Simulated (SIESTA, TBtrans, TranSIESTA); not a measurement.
# Transport through 5 layers of W in Fe(100), on the host's in-plane sites, part 3 of 4

Aim: the magnetoresistance of 5 layers of W in Fe(100), on the host's in-plane sites. The current runs along the third cell vector; the first and last atoms are layers of the leads.

SIESTA 5.4.2, TranSIESTA 5.4.2 and TBtrans 5.4.2; LDA, numerical atomic orbitals (SZP), PseudoDojo norm-conserving files converted to PSML; Green functions with half-infinite leads (the session's first sound run).

So far. Step 2 (One principal layer of the lead): SIESTA lists orbital radii in bohr. The longest on the lead's atoms, 6.52 bohr, is 3.45 Å, so two such orbitals overlap up to 6.90 Å; the nearest atoms of layers two apart are 10.11 Å apart. The projectors of the pseudopotentials let the Hamiltonian reach a little farther than the overlap. Step 3 (The junction at zero bias, case parallel): The open region is not held to a fixed charge; it ends 3.2e-4 electron over neutrality, which is small.

## Step 4: Transmission at zero bias, case parallel

This step: LDA, numerical atomic orbitals (SZP), PseudoDojo norm-conserving files converted to PSML; open system by non-equilibrium Green functions (TBtrans 5.4.2).

With the Hamiltonian fixed, the transmission follows on an energy grid along the real axis; no further self-consistency is needed.

The input, TBT.fdf:

```
TS.Voltage 0 eV
%block TBT.k
  18 0 0 0.0
  0 18 0 0.0
  0 0 1 0.0
%endblock TBT.k
%block TBT.Contour.line
  from -1.02 eV to 1.02 eV
  delta 0.04 eV
  method mid-rule
%endblock TBT.Contour.line
TBT.T.Bulk true
TBT.DOS.Gf true
TBT.T.Eig 0
TBT.Elecs.Eta 0.0001 eV
%include DEV.fdf
```

Launch:

```
$ OMP_NUM_THREADS=1 mpirun -n 4 tbtrans TBT.fdf > parallel.tbt0.out
```

Log:

```text
[set-up: chosen lines alone; mixer, timer, moment and ruler lines and repeats of a warning are left out throughout]
                           *  WELCOME TO TBtrans  *
reinit: Reading from file TBT.fdf
reinit: System Label: DEV
tbt: Number of transport k-points = 164
tbt: Electronic temperature (reference)             =  300.0000 K
tbt: No applied bias
tbt:           >> Electrodes <<
tbt: >> Left
tbt:   Chemical shift                               =    0.000000 eV
tbt:   Electronic temperature                       =  300.000000 K
tbt:   Electrode self-energy imaginary Eta          =  0.1000E-03 eV
tbt: >> Right
tbt:   Chemical shift                               =    0.000000 eV
tbt:   Electronic temperature                       =  300.000000 K
tbt:   Electrode self-energy imaginary Eta          =  0.1000E-03 eV
ts:              >> TBtrans contour <<
 Left principal cell is perfect!
 Right principal cell is perfect!
Region (10): [A]-device
  [ 7 -- 16 ]
  [ 1 -- 6 ]
  [ 7 -- 10 ]
  [ 17 -- 22 ]
  [ 13 -- 16 ]
Region (3): [TRI] device region
tbt: [memory] sum of electrode and sparse: 6.979 MB
tbt: Estimated file size of DEV.TBT_UP.nc: 9.230 MB
[...]
Currents (ensure entire Fermi function window):
Left -> Right, V [V] / I [A]:  0.00000     V /  0.00000     A
Left -> Right, V [V] / P [W]:  0.00000     V /  0.00000     W
[...]
tbt: Estimated file size of DEV.TBT_DN.nc: 9.230 MB
[...]
Currents (ensure entire Fermi function window):
Left -> Right, V [V] / I [A]:  0.00000     V /  0.00000     A
Left -> Right, V [V] / P [W]:  0.00000     V /  0.00000     W
```

Elapsed: 4 min, on 4 MPI ranks of Intel Xeon Platinum 8488C (Sapphire Rapids), shared host; peak memory 0.29 GiB.

Numbers from this step:

```yaml
transmission_of_spin_up: 0.4911
transmission_of_spin_down: 0.2442
open_channels_spin_up: 2.071
open_channels_spin_down: 0.7093
conductance: 0.3875 G₀
conductance_per_area: 3.75e14 S/m²
```

Each spin. Transmission against energy, zero at the Fermi level:

```
energy (eV)     up   down
     -1.000  0.464  0.995
     -0.920  0.503  0.917
     -0.880  0.504  0.879
     -0.800  0.445  0.801
     -0.720  0.684  0.622
     -0.640  0.567  0.520
     -0.600  0.577  0.490
     -0.520  0.598  0.400
     -0.440  0.585  0.348
     -0.360  0.599  0.287
     -0.320  0.557  0.295
     -0.240  0.532  0.308
     -0.160  0.545  0.355
     -0.120  0.545  0.321
     -0.040  0.512  0.278
      0.000  0.491  0.244
      0.040  0.499  0.277
      0.120  0.525  0.326
      0.160  0.466  0.356
      0.240  0.416  0.326
      0.320  0.416  0.317
      0.360  0.398  0.298
      0.440  0.413  0.340
      0.520  0.344  0.341
      0.600  0.368  0.411
      0.640  0.380  0.432
      0.720  0.378  0.555
      0.800  0.442  0.602
      0.880  0.416  0.637
      0.920  0.413  0.692
      1.000  0.449  0.802
```

At the mean Fermi level; k in fractions of b1, b2. Transmission by k, spin up, the first 40 of 164 rows:

```
      k1       k2    weight        t
 -0.4444        0  0.006173    1.161
 -0.3889        0  0.006173   0.3275
 -0.3333        0  0.006173   0.5118
 -0.2778        0  0.006173   0.3074
 -0.2222        0  0.006173   0.6278
 -0.1667        0  0.006173     0.78
 -0.1111        0  0.006173     1.01
-0.05556        0  0.006173   0.5377
       0        0  0.003086   0.4407
     0.5        0  0.003086    1.232
 -0.4444  0.05556  0.006173    1.444
 -0.3889  0.05556  0.006173   0.3786
 -0.3333  0.05556  0.006173    1.152
 -0.2778  0.05556  0.006173   0.3315
 -0.2222  0.05556  0.006173   0.3922
 -0.1667  0.05556  0.006173   0.7316
 -0.1111  0.05556  0.006173     1.07
-0.05556  0.05556  0.006173   0.8819
       0  0.05556  0.006173   0.5377
 0.05556  0.05556  0.006173   0.8819
  0.1111  0.05556  0.006173     1.07
  0.1667  0.05556  0.006173   0.7316
  0.2222  0.05556  0.006173   0.3922
  0.2778  0.05556  0.006173   0.3315
  0.3333  0.05556  0.006173    1.152
  0.3889  0.05556  0.006173   0.3786
  0.4444  0.05556  0.006173    1.444
     0.5  0.05556  0.006173  1.12e-6
 -0.4444   0.1111  0.006173  0.06716
 -0.3889   0.1111  0.006173   0.5999
 -0.3333   0.1111  0.006173    1.061
 -0.2778   0.1111  0.006173   0.9413
 -0.2222   0.1111  0.006173   0.6505
 -0.1667   0.1111  0.006173   0.9442
 -0.1111   0.1111  0.006173    1.093
-0.05556   0.1111  0.006173     1.07
       0   0.1111  0.006173     1.01
 0.05556   0.1111  0.006173     1.07
  0.1111   0.1111  0.006173    1.093
  0.1667   0.1111  0.006173   0.9442
```

Mulliken DOS an atom, spin up over height of the atomic layer and energy from the Fermi level.

Ten even steps from '0' (0.15 states/eV) to '9' (2.36 states/eV), each cell a mean:
```
0001010000
0000000000
0011011000
0010001000
0111111100
0011111000
0000000000
0011011000
0010001001
0011111002
1101210112
1112221112
2323432323
2223432223
2212221223
3312221233
3412221434
4411111444
5611111557
7622222786
9511211597
9626562698
```
Columns: height of the atomic layer (Å) from 9.20 to 24.9 (not evenly spaced); rows upwards: energy from the Fermi level (eV) from -1 to 1.

At the mean Fermi level; k in fractions of b1, b2. Transmission by k, spin down, the first 40 of 164 rows:

```
      k1       k2    weight         t
 -0.4444        0  0.006173    0.8675
 -0.3889        0  0.006173    0.7574
 -0.3333        0  0.006173    0.3152
 -0.2778        0  0.006173      1.15
 -0.2222        0  0.006173    0.6178
 -0.1667        0  0.006173    0.9894
 -0.1111        0  0.006173    0.8815
-0.05556        0  0.006173    0.7702
       0        0  0.003086     1.423
     0.5        0  0.003086     1.437
 -0.4444  0.05556  0.006173   5.16e-6
 -0.3889  0.05556  0.006173    0.7464
 -0.3333  0.05556  0.006173    0.4745
 -0.2778  0.05556  0.006173    0.8945
 -0.2222  0.05556  0.006173    0.4852
 -0.1667  0.05556  0.006173    0.6377
 -0.1111  0.05556  0.006173    0.9965
-0.05556  0.05556  0.006173   0.06835
       0  0.05556  0.006173    0.7702
 0.05556  0.05556  0.006173   0.06835
  0.1111  0.05556  0.006173    0.9965
  0.1667  0.05556  0.006173    0.6377
  0.2222  0.05556  0.006173    0.4852
  0.2778  0.05556  0.006173    0.8945
  0.3333  0.05556  0.006173    0.4745
  0.3889  0.05556  0.006173    0.7464
  0.4444  0.05556  0.006173   5.16e-6
     0.5  0.05556  0.006173    0.3353
 -0.4444   0.1111  0.006173   1.09e-8
 -0.3889   0.1111  0.006173   1.66e-8
 -0.3333   0.1111  0.006173    0.1841
 -0.2778   0.1111  0.006173    0.2272
 -0.2222   0.1111  0.006173  0.004074
 -0.1667   0.1111  0.006173    0.7677
 -0.1111   0.1111  0.006173    0.9985
-0.05556   0.1111  0.006173    0.9965
       0   0.1111  0.006173    0.8815
 0.05556   0.1111  0.006173    0.9965
  0.1111   0.1111  0.006173    0.9985
  0.1667   0.1111  0.006173    0.7677
```

Mulliken DOS an atom, spin down over height of the atomic layer and energy from the Fermi level.

Values in states/eV, 22 rows by 10 columns, each cell a mean:
```
1.4 1.1 0.3 0.4 0.2 0.4 0.3 1.1 1.4 1.1
1.2 1.1 0.3 0.4 0.3 0.4 0.3 1.1 1.1 0.8
0.9 0.9 0.4 0.4 0.4 0.4 0.4 0.9 0.9 0.6
0.6 0.7 0.3 0.3 0.2 0.3 0.3 0.7 0.6 0.5
0.4 0.6 0.3 0.3 0.3 0.3 0.3 0.6 0.4 0.4
0.3 0.4 0.2 0.2 0.2 0.2 0.2 0.4 0.3 0.3
0.3 0.5 0.3 0.2 0.2 0.2 0.3 0.5 0.3 0.3
0.2 0.4 0.2 0.2 0.2 0.2 0.2 0.4 0.2 0.3
0.2 0.3 0.2 0.2 0.2 0.2 0.2 0.3 0.2 0.2
0.2 0.3 0.2 0.4 0.5 0.4 0.2 0.3 0.2 0.2
0.2 0.4 0.2 0.3 0.5 0.3 0.2 0.4 0.2 0.3
0.3 0.8 0.4 0.7 1.1 0.7 0.4 0.8 0.3 0.4
0.4 0.7 0.6 0.7 1.1 0.7 0.5 0.7 0.4 0.5
1.1 2.1 1.7 1.5 3.6 1.5 1.6 1.9 1.3 1.1
0.2 0.4 0.3 0.4 0.4 0.4 0.3 0.4 0.2 0.3
0.5 1.0 0.7 1.0 0.8 1.0 0.7 1.0 0.5 0.4
0.4 0.6 0.4 0.5 0.5 0.5 0.4 0.6 0.4 0.5
0.6 0.9 0.6 0.7 0.6 0.7 0.6 0.9 0.7 0.8
0.7 1.0 0.5 0.7 0.5 0.7 0.5 1.0 0.7 0.9
2.5 7.9 4.2 6.9 4.4 6.7 4.0 7.4 2.6 2.5
0.9 1.0 0.5 0.6 0.6 0.6 0.5 1.0 1.0 1.0
1.0 1.0 0.6 0.7 0.7 0.7 0.6 1.0 1.0 1.1
```
Columns: height of the atomic layer (Å) from 9.20 to 24.9 (not evenly spaced); rows upwards: energy from the Fermi level (eV) from -1 to 1.

Each spin. Table of open channels of the lead by energy, zero at the Fermi level:

```
energy (eV)    up   down
     -1.000  2.53   2.52
     -0.920  2.66   2.41
     -0.800  2.61   2.39
     -0.720  2.70   1.99
     -0.600  2.45   1.67
     -0.520  2.39   1.34
     -0.440  2.30   1.09
     -0.320  2.21  0.882
     -0.240  2.17  0.882
     -0.160  2.16  0.808
     -0.040  2.12  0.758
      0.000  2.07  0.709
      0.040  2.01  0.734
      0.160  1.84  0.814
      0.240  1.59  0.814
      0.320  1.35  0.940
      0.440  1.18   1.11
      0.520  1.10   1.16
      0.600  1.11   1.41
      0.720  1.11   1.85
      0.800  1.14   2.10
      0.920  1.17   2.43
      1.000  1.19   2.58
```

The conductance is 0.388 G0. By hand: With G0 = 2e²/h = 77.48 µS, G = 0.388 × 77.48 µS = 30.0 µS, a resistance of 33.3 kΩ a cell. Per area that is a resistance of 0.00267 Ω µm².

## Step 5: The second electrode, moments turned, case antiparallel

This step: LDA, numerical atomic orbitals (SZP), PseudoDojo norm-conserving files converted to PSML; periodic bulk run (SIESTA 5.4.2).

System of this step: principal layer of the right lead, moments turned. The cell holds 6 atoms: 6 Fe. Cell: a = 2.830 Å, b = 2.830 Å, c = 8.490 Å, α = 90.0°, β = 90.0°, γ = 90.0°. The structure's axis is c.

With opposed moments the two leads differ, so the upper one needs an electrode run of its own, started with the moments turned.

The input, ELECR.fdf:

```
SystemLabel ELECR
NumberOfAtoms 6
NumberOfSpecies 2
%block ChemicalSpeciesLabel
  1 26 Fe
  2 74 W
%endblock ChemicalSpeciesLabel
LatticeConstant 1.0 Ang
%block LatticeVectors
  2.830000 0.000000 0.000000
  0.000000 2.830000 0.000000
  0.000000 0.000000 8.490000
%endblock LatticeVectors
AtomicCoordinatesFormat Ang
%block AtomicCoordinatesAndAtomicSpecies
  0.000000 0.000000 0.707500 1
  1.415000 1.415000 2.122500 1
  0.000000 0.000000 3.537500 1
  1.415000 1.415000 4.952500 1
  0.000000 0.000000 6.367500 1
  1.415000 1.415000 7.782500 1
%endblock AtomicCoordinatesAndAtomicSpecies
%block DM.InitSpin
  1 -2.50
  2 -2.50
  3 -2.50
  4 -2.50
  5 -2.50
  6 -2.50
%endblock DM.InitSpin
XC.Functional LDA
XC.Authors PW92
PAO.BasisSize SZP
PAO.EnergyShift 0.01 Ry
PAO.SplitNorm 0.15
Mesh.Cutoff 300 Ry
ElectronicTemperature 300 K
Spin polarized
MaxSCFIterations 200
SCF.MustConverge true
SCF.DM.Tolerance 0.0001
SCF.H.Tolerance 0.001 eV
SCF.Mixer.Method Pulay
SCF.Mixer.Weight 0.05
SCF.Mixer.History 10
WriteMullikenPop 1
%block kgrid.MonkhorstPack
  10 0 0 0.0
  0 10 0 0.0
  0 0 12 0.0
%endblock kgrid.MonkhorstPack
Diag.ParallelOverK true
TS.HS.Save true
TS.DE.Save true
```

Launch:

```
$ OMP_NUM_THREADS=1 mpirun -n 4 siesta ELECR.fdf > antiparallel.lead2.out
```

Log:

```text
[set-up: chosen lines alone; mixer, timer, moment and ruler lines and repeats of a warning are left out throughout]
                           *  WELCOME TO SIESTA  *
reinit: Reading from file ELECR.fdf
reinit: System Label: ELECR
Semicore shell(s) with  8 electrons included in the valence for Fe
Semicore shell(s) with  8 electrons included in the valence for W
# WARNING: This information might be incomplete!
siesta: System type = bulk
initatomlists: Number of atoms, orbitals, and projectors:      6    78   108
redata: Spin configuration                          = collinear
redata: Mesh Cutoff                                 =   300.0000 Ry
redata: Max. number of SCF Iter                     =      200
Total number of electrons:    96.000000
siesta: k-grid: Number of k-points = 660
Attempting to read DM from file... Failed...
InitMesh: MESH = 30 x 30 x 90 = 81000
InitMesh: Mesh cutoff (required, used) =   300.000   310.579 Ry
[...]
iscf     Eharris(eV)        E_KS(eV)     FreeEng(eV)     dDmax    Ef(eV) dHmax(eV)
   scf:    1   -20403.514075   -20433.630675   -20433.642012  0.892405 -2.418924  6.952719
   scf:    2   -20435.652995   -20434.656675   -20434.668027  0.015292 -2.642607  6.241725
   scf:    3   -20440.371730   -20438.886925   -20438.900231  0.115408 -4.571103  0.361122
   scf:    4   -20438.927331   -20438.915650   -20438.928371  0.007325 -4.439585  0.199176
   scf:    5   -20438.946109   -20438.930365   -20438.942606  0.013278 -4.361759  0.208582
   scf:    6   -20438.936054   -20438.933354   -20438.945715  0.002438 -4.385398  0.171719
   scf:    7   -20438.940498   -20438.937546   -20438.949920  0.003462 -4.421662  0.020626
   scf:    8   -20438.937553   -20438.937560   -20438.949941  0.000289 -4.426211  0.008970
   scf:    9   -20438.937836   -20438.937687   -20438.950038  0.000865 -4.422993  0.003734
   scf:   10   -20438.937700   -20438.937694   -20438.950042  0.000069 -4.422823  0.003275
   scf:   11   -20438.937730   -20438.937710   -20438.950053  0.000268 -4.422302  0.002241
   scf:   12   -20438.937717   -20438.937714   -20438.950054  0.000153 -4.421032  0.001797
   scf:   13   -20438.937712   -20438.937713   -20438.950054  0.000025 -4.421538  0.000241
SCF Convergence by DM+H criterion
max |DM_out - DM_in|         :     0.0000254243
max |H_out - H_in|      (eV) :     0.0002405524
SCF cycle converged after 13 iterations
[...]
siesta: E_KS(eV) =           -20438.9377
[...]
Max    0.000000    constrained
[...]
siesta: Final energy (eV):
siesta:  Band Struct. =   -3452.007347
siesta:       Kinetic =    9452.625018
siesta:       Hartree =    5035.449189
siesta:         Edftu =       0.000000
siesta:       Eso     =       0.000000
siesta:    Ext. field =       0.000000
siesta:         Exch. =   -2654.343794
siesta:         Corr. =    -221.745310
siesta:     Bulk bias =       0.000000
siesta:   Exch.-corr. =   -2876.089104
siesta:  Ion-electron =  -20070.289913
siesta:       Ion-ion =  -11980.632904
siesta:       Ekinion =       0.000000
siesta: D3 dispersion =       0.000000
siesta:         Total =  -20438.937713
siesta:         Fermi =      -4.421538
[...]
WARNING: BASIS_ENTHALPY and BASIS_HARRIS_ENTHALPY files are deprecated. They will be removed in future releases.
[...]
Mulliken Atomic Populations:
Atom #   charge [q] valence [e]      Sz [e]  Species
     1    -0.000000   16.000000   -2.108322  Fe
     2    -0.000000   16.000000   -2.108322  Fe
     3    -0.000000   16.000000   -2.108322  Fe
     4     0.000000   16.000000   -2.108322  Fe
     5     0.000000   16.000000   -2.108322  Fe
     6     0.000000   16.000000   -2.108322  Fe
-------------------------------------------
 Total    -0.000000              -12.649933
[...]
Job completed
Job completed
```

Elapsed: 50 s, on 4 MPI ranks; peak memory 0.76 GiB.

This step gave:

| Property | Result |
| --- | --- |
| orbitals | 78 |

Mulliken moment by atom:

```
atom  Mulliken moment (μB)
 Fe1                 -2.11
 Fe2                 -2.11
 Fe3                 -2.11
 Fe4                 -2.11
 Fe5                 -2.11
 Fe6                 -2.11
```

(Part 3 of 4 ends here.)

[Logs are printed without paths, hosts, clocks, repeated set-up lines and the standing remarks that a program may print on its own settings, such as how far it seeks lower states.]

[Hosts, paths, dates, database ids (printed as entryN), source tags and the programs' standing remarks are cut or masked in the printed files.]

[The hand estimate by Mott's formula is printed only where it lies within 25 % of the full integral.]
